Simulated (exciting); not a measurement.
# CdSe (Cadmoselite): the Cd L₃ edge from the Bethe–Salpeter equation, part 2 of 3

Aim: the Cd L₃ absorption edge of CdSe (Cadmoselite) with the electron–hole interaction treated explicitly, and what each term of the kernel does.

exciting sodium; X-ray absorption, core-level Bethe-Salpeter equation, exchange and statically screened direct term, Tamm-Dancoff, all-electron LAPW+lo PBE.

So far. Step 3 (A richer basis for the empty states): Against the first ground state the total energy moves by -6 meV an atom and the gap by 0.00 eV.

The database entry behind the starting cell differs from later determinations by our own check (inner coordinate of an old entry), so it need not match the best structure at ambient conditions.

### Step 4. Screening, kernels and BSE for Cd atom 1

The absorber has 3 Se at 2.61 Å and 1 Se at 2.70 Å (distorted tetrahedral, site symmetry 3m).

input.xml

```
<input>
  <title>CdSe</title>
  <structure speciespath="." autormt="false" epslat="1.0e-5">
    <crystal>
      <basevect>8.1258223344 0.0000000000 0.0000000000</basevect>
      <basevect>-4.0629111672 7.0371685683 0.0000000000</basevect>
      <basevect>0.0000000000 0.0000000000 13.2658773924</basevect>
    </crystal>
    <species speciesfile="Cd.xml" rmt="2.300">
      <atom coord="0.6666666667 0.3333333333 0.5000000000"/>
      <atom coord="0.3333333333 0.6666666667 0.0000000000"/>
    </species>
    <species speciesfile="Se.xml" rmt="2.300">
      <atom coord="0.6666666667 0.3333333333 0.8850000000"/>
      <atom coord="0.3333333333 0.6666666667 0.3850000000"/>
    </species>
  </structure>
  <groundstate do="skip" xctype="GGA_PBE" ngridk="4 4 2" rgkmax="7" gmaxvr="14" nempty="8" swidth="0.001" maxscl="100" epsengy="1e-5"/>
  <xs xstype="BSE" ngridk="4 4 2" ngridq="4 4 2" vkloff="0.097 0.273 0.493" rgkmax="7" nempty="42" gqmax="3" lmaxapwwf="5" lmaxemat="3" broad="0.04594" tevout="true">
    <energywindow intv="126.967 128.584" points="440"/>
    <screening screentype="full" nempty="70"/>
    <BSE xas="true" xasspecies="1" xasatom="1" xasedge="L3" bsetype="singlet" nstlxas="1 38"/>
    <qpointset>
      <qpoint>0 0 0</qpoint>
    </qpointset>
    <plan>
      <doonly task="xsgeneigvec"/>
      <doonly task="writepmatxs"/>
      <doonly task="scrgeneigvec"/>
      <doonly task="scrwritepmat"/>
      <doonly task="screen"/>
      <doonly task="scrcoulint"/>
    </plan>
  </xs>
</input>
```

input.xml for the exchange start (cutoff and plan only)

```
  gqmax="2"
  <plan>
    <doonly task="exccoulint"/>
  </plan>
```

input.xml for the last start (plan only)

```
  <plan>
    <doonly task="bse"/>
  </plan>
```

Command:

```bash
$ OMP_NUM_THREADS=1 mpirun -n 4 exciting
$ OMP_NUM_THREADS=1 mpirun -n 4 exciting
$ OMP_NUM_THREADS=4 exciting
```

Numbers of over 12 decimals in the logs are rounded to 6 here.

The log of the run:

```text
| EXCITING SODIUM started for task xsgeneigvec ( 301)                          =
One-shot GS runs for BSE calculations
One-shot GS runs for k+qmt/2 grids
Info(xsgeneigvec): Generating eigenvectors for Q-point      1
Info(xsgeneigvec): Generation of eigenvectors finished
| EXCITING SODIUM started for task writepmatxs ( 320)                          =
Info(writepmatxs): Momentum matrix elements finished
| EXCITING SODIUM started for task scrgeneigvec ( 401)                         =
One-shot GS runs for BSE calculations
One-shot GS runs for k+qmt/2 grids
Info(xsgeneigvec): Generating eigenvectors for Q-point      1
Using screening GS parameters.
Info(xsgeneigvec): Generation of eigenvectors finished
| EXCITING SODIUM started for task scrwritepmat ( 420)                         =
Info(writepmatxs): Momentum matrix elements finished
Info(scrwritepmat): Momentum matrix elements for screening finished
| EXCITING SODIUM started for task screen ( 430)                               =
Info(screenlauncher): Calculating screening for unshifted q-grid.
Info(screenlauncher): Number of q points:       8
Info(screenlauncher): lowest (partially)  unoccupied state:     35
Info(screenlauncher): highest (partially) occupied state  :     34
Info(screenlauncher): number of occupied states considered:   34
Info(screenlauncher): number of unoccupied states considered:   71
Info(screenlauncher): Starting loop over q-points
Info(screenlauncher): Screening for unshifted q-grid finished
Info(screenlauncher): Screening finished
| EXCITING SODIUM started for task scrcoulint ( 440)                           =
Info(scrcoulintlauncher): Setting up screened Coulomb interaction matrix W.
Info(scrcoulintlauncher): Using momentum transfer vectors from list :   1 to  1
Info(scrcoulintlauncher): Calculating screened Coulomb interaction matrix W
Info(scrcoulintlauncher): Momentum transfer list index: iqmt=  1
Info(scrcoulintlauncher): Momentum transfer: vqmtl=   0.000   0.000   0.000
Info(scrcoulintlauncher): Calculating RR block of W
Info(scrcoulint): Inspecting occupations...
Info(setranges_modxs): Number of non-reduced k-points:       32
Info(setranges_modxs): Number of states considered:       77
Info(setranges_modxs): Number of (partially) occupied states:       30
Info(setranges_modxs): Highest (partially) occupied states:       34
Info(setranges_modxs): Number of (partially) unoccupied states:       43
Info(setranges_modxs): Lowest (partially) unoccupied states:       35
Info(scrcoulint): Selecting transitions...
Info(select_transitions): Inspecting transitions in the  band interval:
  lowest occupied state:   7
  highest occupied state:  10
  lowest unoccupied state:  35
  highest unoccupied state:  72
  Opening gap with a scissor of:      0.000/H      0.000/eV
Info(select_transitions): Number of participating transitions:    4864
Info(scrcoulint): Size of file SCCLI will be about     0.181778 GB
Info(scrcoulint): Using q-grid
Info(scrcoulint): Number of reduced q-points:      8
Info(scrcoulint): Number of non-reduced q-points:     32
Info(scrcoulint): Calculating W(G1,G2,qr) fourier coefficients
Info(scrcoulint): Calculating W matrix elements
Info(scrcoulintlauncher): Screened coulomb interaction finished for iqmt=   1
| EXCITING SODIUM started for task exccoulint ( 441)                           =
Info(exccoulintlauncher): Setting up exchange interaction matrix V.
Info(exccoulintlauncher): Using momentum transfer vectors from list :   1 to  1
Info(exccoulintlauncher):Calculating exchange interaction matrix V
Info(exccoulintlauncher): Momentum transfer list index: iqmt=  1
Info(exccoulintlauncher): Momentum transfer: vqmtl=   0.000   0.000   0.000
Info(exccoulintlauncher): Calculating RR block of V
Info(exccoulint): Inspecting occupations...
Info(setranges_modxs): Number of non-reduced k-points:       32
Info(setranges_modxs): Number of states considered:       77
Info(setranges_modxs): Number of (partially) occupied states:       30
Info(setranges_modxs): Highest (partially) occupied states:       34
Info(setranges_modxs): Number of (partially) unoccupied states:       43
Info(setranges_modxs): Lowest (partially) unoccupied states:       35
Info(exccoulint): Selecting transitions...
Info(select_transitions): Inspecting transitions in the  band interval:
  lowest occupied state:   7
  highest occupied state:  10
  lowest unoccupied state:  35
  highest unoccupied state:  72
  Opening gap with a scissor of:      0.000/H      0.000/eV
Info(select_transitions): Number of participating transitions:    4864
Info(exccoulint): Size of file EXCLI will be about     0.181778 GB
Info(exccoulint): Generating plane wave matrix elements for momentum transfer iqmt=   1
  Timing (in seconds)	   :     660.861
Info(exccoulint): Generating V matrix elements
Info(exccoulint): Zeroing Coulomb potential at G+qmt index:  1
Info(exccoulintlauncher): Exchange interaction finished for iqmt=   1
| EXCITING SODIUM started for task bse ( 445)                                  =
Info(bselauncher): Init time:    0.810091
Info(bselauncher): Setting up and diagonalizing BSE Hamiltonian.
Info(bselauncher): Using momentum transfer vectors from list :   1 to  1
Info(bselauncher): Distributing qmt-points over   1 processes.
Info(bselauncher): BSE type: singlet
Info(bselauncher): Momentum transfer list index: iqmt=  1
Info(bselauncher): Momentum transfer: vqmtl=   0.000   0.000   0.000
Info(bse): Inspecting occupations...
Info(setranges_modxs): Number of non-reduced k-points:       32
Info(setranges_modxs): Number of states considered:       77
Info(setranges_modxs): Number of (partially) occupied states:       30
Info(setranges_modxs): Highest (partially) occupied states:       34
Info(setranges_modxs): Number of (partially) unoccupied states:       43
Info(setranges_modxs): Lowest (partially) unoccupied states:       35
Info(select_transitions): Inspecting transitions in the  band interval:
  lowest occupied state:   7
  highest occupied state:  10
  lowest unoccupied state:  35
  highest unoccupied state:  72
  Opening gap with a scissor of:      0.000/H      0.000/eV
Info(select_transitions): Number of participating transitions:    4864
Info(bse): Selecting transitions...
Info(bse):bsegap (eV):  3468.254028
Info(bse): Assembling BSE matrix
  RR/RA blocks of global BSE-Hamiltonian:
  Size of the Hamiltonian:    4864
  Number of k-points:      32
  Distributing matrix to   1 processes
  Local matrix shape   4864 x  4864
Info(bse): max local RAM needed for BSE matrices ~     0.352539 GB
Info(setup_bse_block): Setting up RR part of hamiltonian
Info(setup_bse_block): Singlet spin state
Info(bse): Diagonalizing RR Hamiltonian (TDA)
Info(bse): Invoking Lapack routine ZHEEVR
      4864 eigen solutions found in the interval:
         i1=       1 i2=    4864
Info(bse): Writing excition energies and oscillator strengths to text file.
Info(makespectrum_dist): Making spectrum using formula for coupling with time reversed AR basis.
Info(makespectrum_dist): Using formalism for vanishing momentum transfer.
Info(writederived): Writing quantities derived from the macroscopic dielectric function.
Info(bselauncher): Spectrum finished for iqmt=  1
Info(bselauncher): All done for BSE type singlet
```

Run time: 19 min. Hardware: 4 MPI ranks of Intel Xeon at 2.70GHz, shared host.

Wall time by task: xsgeneigvec 9.4 s, writepmatxs 11 s, scrgeneigvec 5.3 s, scrwritepmat 6.1 s, screen 2.2 min, scrcoulint 3.6 min, exccoulint 11 min, bse 94 s.

The Cd L₃ spectrum of Cd atom 1 (energy from the Kohn–Sham onset, core level to the lowest empty state found on the meshes used, 3466.95 eV; the ground-state mesh sets it, and the shifted mesh has its lowest transition 1.31 eV above it; Im ε scaled to the maximum of the singlet run; cut below the end of the band set):

```
E (eV)  isotropic  ε ⊥ c  ε ∥ c
  -8.0       0.03   0.03   0.03
  -7.5       0.03   0.03   0.03
  -7.0       0.03   0.03   0.03
  -6.5       0.04   0.03   0.04
  -6.0       0.04   0.04   0.04
  -5.5       0.04   0.04   0.04
  -5.0       0.05   0.05   0.05
  -4.5       0.05   0.05   0.05
  -4.0       0.06   0.06   0.06
  -3.5       0.06   0.06   0.07
  -3.0       0.07   0.07   0.08
  -2.5       0.08   0.08   0.09
  -2.0       0.10   0.10   0.10
  -1.5       0.12   0.11   0.13
  -1.0       0.15   0.14   0.16
  -0.5       0.19   0.18   0.20
   0.0       0.24   0.23   0.27
   0.5       0.32   0.30   0.35
   1.0       0.40   0.38   0.43
   1.5       0.47   0.47   0.49
   2.0       0.55   0.55   0.54
   2.5       0.61   0.62   0.60
   3.0       0.67   0.67   0.66
   3.5       0.73   0.73   0.73
   4.0       0.75   0.75   0.75
   4.5       0.74   0.74   0.74
   5.0       0.73   0.73   0.72
   5.5       0.74   0.74   0.72
   6.0       0.75   0.76   0.73
   6.5       0.77   0.77   0.75
   7.0       0.80   0.80   0.80
   7.5       0.84   0.83   0.86
   8.0       0.88   0.87   0.89
   8.5       0.88   0.88   0.89
   9.0       0.88   0.88   0.89
   9.5       0.90   0.89   0.90
  10.0       0.93   0.93   0.93
  10.5       0.94   0.95   0.93
  11.0       0.93   0.94   0.91
  11.5       0.92   0.92   0.90
  12.0       0.89   0.90   0.89
  12.5       0.87   0.87   0.87
  13.0       0.85   0.85   0.85
  13.5       0.85   0.85   0.85
  14.0       0.86   0.86   0.86
  14.5       0.88   0.87   0.88
  15.0       0.89   0.89   0.90
  15.5       0.91   0.90   0.92
  16.0       0.92   0.91   0.95
  16.5       0.94   0.92   0.99
  17.0       0.97   0.95   1.02
  17.5       1.00   0.98   1.03
  18.0       1.00   0.99   1.01
  18.5       0.97   0.98   0.97
  19.0       0.94   0.95   0.91
  19.5       0.90   0.92   0.87
  20.0       0.87   0.89   0.84
  20.5       0.85   0.87   0.81
```

Maxima (height): 4.0 eV (0.75), 10.4 eV (0.94) and 17.8 eV (1.00).

The Hamiltonian has 4864 rows. The lowest groups of eigenvalues and the brightest ones, on the scale above (the program counts from the shifted mesh's onset, 1.31 eV higher). Core spinors bring spin-forbidden partners, so dark means forbidden by spin or by symmetry, and the shifted mesh splits states that symmetry would keep together:

```
energy (eV)  states within 10 meV  relative strength
      0.688                     4               1.00
      0.988                     4              0.063
      1.155                     4               0.45
      1.437                     4              0.081
      1.487                     4              0.032
      1.543                     4               0.11
      3.614                     4               0.66
      3.688                     4               0.78
      3.712                     4               0.78
      8.235                     4               0.55
      8.287                     4               0.84
      9.829                     8               0.56
```

### Step 5. Independent particles

Edit input.xml of step 4 so:

```diff
@@ -21,3 +21,3 @@
     <screening screentype="full" nempty="70"/>
-    <BSE xas="true" xasspecies="1" xasatom="1" xasedge="L3" bsetype="singlet" nstlxas="1 38"/>
+    <BSE xas="true" xasspecies="1" xasatom="1" xasedge="L3" bsetype="IP" nstlxas="1 38"/>
     <qpointset>
@@ -26,8 +26,3 @@
     <plan>
-      <doonly task="xsgeneigvec"/>
-      <doonly task="writepmatxs"/>
-      <doonly task="scrgeneigvec"/>
-      <doonly task="scrwritepmat"/>
-      <doonly task="screen"/>
-      <doonly task="scrcoulint"/>
+      <doonly task="bse"/>
     </plan>
```

Command:

```bash
$ OMP_NUM_THREADS=4 exciting
```

The log of the run:

```text
| EXCITING SODIUM started for task bse ( 445)                                  =
Info(bselauncher): Init time:    1.030150
Info(bselauncher): Setting up and diagonalizing BSE Hamiltonian.
Info(bselauncher): Using momentum transfer vectors from list :   1 to  1
Info(bselauncher): Distributing qmt-points over   1 processes.
Info(bselauncher): BSE type: IP
Info(bselauncher): Momentum transfer list index: iqmt=  1
Info(bselauncher): Momentum transfer: vqmtl=   0.000   0.000   0.000
Info(bse): Inspecting occupations...
Info(setranges_modxs): Number of non-reduced k-points:       32
[...]
highest unoccupied state:  72
  Opening gap with a scissor of:      0.000/H      0.000/eV
Info(select_transitions): Number of participating transitions:    4864
Info(bse): Selecting transitions...
Info(bse):bsegap (eV):  3468.254028
Info(bse): IP requested, nothing much to do
Info(bse): Writing excition energies and oscillator strengths to text file.
Info(makespectrum_dist): Making spectrum using formula for coupling with time reversed AR basis.
Info(makespectrum_dist): Using formalism for vanishing momentum transfer.
Info(writederived): Writing quantities derived from the macroscopic dielectric function.
Info(bselauncher): Spectrum finished for iqmt=  1
Info(bselauncher): All done for BSE type IP
```

Run time: 3 s. Hardware: 4 threads.

Maxima (height): 12.3 eV (0.85). The spectrum differs from the singlet run by 21 % r.m.s. Moving the earlier curve by +2.1 eV leaves 12 %. The highest maximum lies at 12.3 eV (0.85), against 17.8 eV (1.00).

### Step 6. Exchange alone

Edit input.xml of step 5 so:

```diff
@@ -21,3 +21,3 @@
     <screening screentype="full" nempty="70"/>
-    <BSE xas="true" xasspecies="1" xasatom="1" xasedge="L3" bsetype="IP" nstlxas="1 38"/>
+    <BSE xas="true" xasspecies="1" xasatom="1" xasedge="L3" bsetype="RPA" nstlxas="1 38"/>
     <qpointset>
```

Command:

```bash
$ OMP_NUM_THREADS=4 exciting
```

The log of the run:

```text
| EXCITING SODIUM started for task bse ( 445)                                  =
Info(bselauncher): Init time:    0.843322
Info(bselauncher): Setting up and diagonalizing BSE Hamiltonian.
Info(bselauncher): Using momentum transfer vectors from list :   1 to  1
Info(bselauncher): Distributing qmt-points over   1 processes.
Info(bselauncher): BSE type: RPA
Info(bselauncher): Momentum transfer list index: iqmt=  1
Info(bselauncher): Momentum transfer: vqmtl=   0.000   0.000   0.000
Info(bse): Inspecting occupations...
Info(setranges_modxs): Number of non-reduced k-points:       32
[...]
Info(setup_bse_block): Setting up RR part of hamiltonian
Info(setup_bse_block): Using RPA approximation
Info(bse): Diagonalizing RR Hamiltonian (TDA)
Info(bse): Invoking Lapack routine ZHEEVR
      4864 eigen solutions found in the interval:
         i1=       1 i2=    4864
Info(bse): Writing excition energies and oscillator strengths to text file.
Info(makespectrum_dist): Making spectrum using formula for coupling with time reversed AR basis.
Info(makespectrum_dist): Using formalism for vanishing momentum transfer.
Info(writederived): Writing quantities derived from the macroscopic dielectric function.
Info(bselauncher): Spectrum finished for iqmt=  1
Info(bselauncher): All done for BSE type RPA
```

The job ended after 94 s (4 threads).

Maxima (height): 12.3 eV (0.85). The spectrum is that of the independent-particle run within 1 %.

### Step 7. Direct term alone

Edit input.xml of step 6 so:

```diff
@@ -21,3 +21,3 @@
     <screening screentype="full" nempty="70"/>
-    <BSE xas="true" xasspecies="1" xasatom="1" xasedge="L3" bsetype="RPA" nstlxas="1 38"/>
+    <BSE xas="true" xasspecies="1" xasatom="1" xasedge="L3" bsetype="triplet" nstlxas="1 38"/>
     <qpointset>
```

Command:

```bash
$ OMP_NUM_THREADS=4 exciting
```

The log of the run:

```text
| EXCITING SODIUM started for task bse ( 445)                                  =
Info(bselauncher): Init time:    0.834399
Info(bselauncher): Setting up and diagonalizing BSE Hamiltonian.
Info(bselauncher): Using momentum transfer vectors from list :   1 to  1
Info(bselauncher): Distributing qmt-points over   1 processes.
Info(bselauncher): BSE type: triplet
Info(bselauncher): Momentum transfer list index: iqmt=  1
Info(bselauncher): Momentum transfer: vqmtl=   0.000   0.000   0.000
Info(bse): Inspecting occupations...
[...]
Info(setup_bse_block): Setting up RR part of hamiltonian
Info(setup_bse_block): Triplet spin state
Info(bse): Diagonalizing RR Hamiltonian (TDA)
Info(bse): Invoking Lapack routine ZHEEVR
      4864 eigen solutions found in the interval:
         i1=       1 i2=    4864
Info(bse): Writing excition energies and oscillator strengths to text file.
Info(makespectrum_dist): Making spectrum using formula for coupling with time reversed AR basis.
Info(makespectrum_dist): Using formalism for vanishing momentum transfer.
Info(writederived): Writing quantities derived from the macroscopic dielectric function.
Info(bselauncher): Spectrum finished for iqmt=  1
Info(bselauncher): All done for BSE type triplet
```

Wall time 98 s (4 threads).

Maxima (height): 4.0 eV (0.75), 10.4 eV (0.94) and 17.8 eV (1.00). The spectrum is that of the singlet run within 1 %.

[end of part 2 of 3]

[Banner, clock and machine lines of the logs are left out without a mark of their own.]

[Logs are printed without paths, hosts, clocks, repeated set-up lines and the standing remarks that a program may print on its own settings, such as how far it seeks lower states.]

[Hosts, paths, dates, database ids (printed as entryN), source tags and the programs' standing remarks are cut or masked in the printed files.]
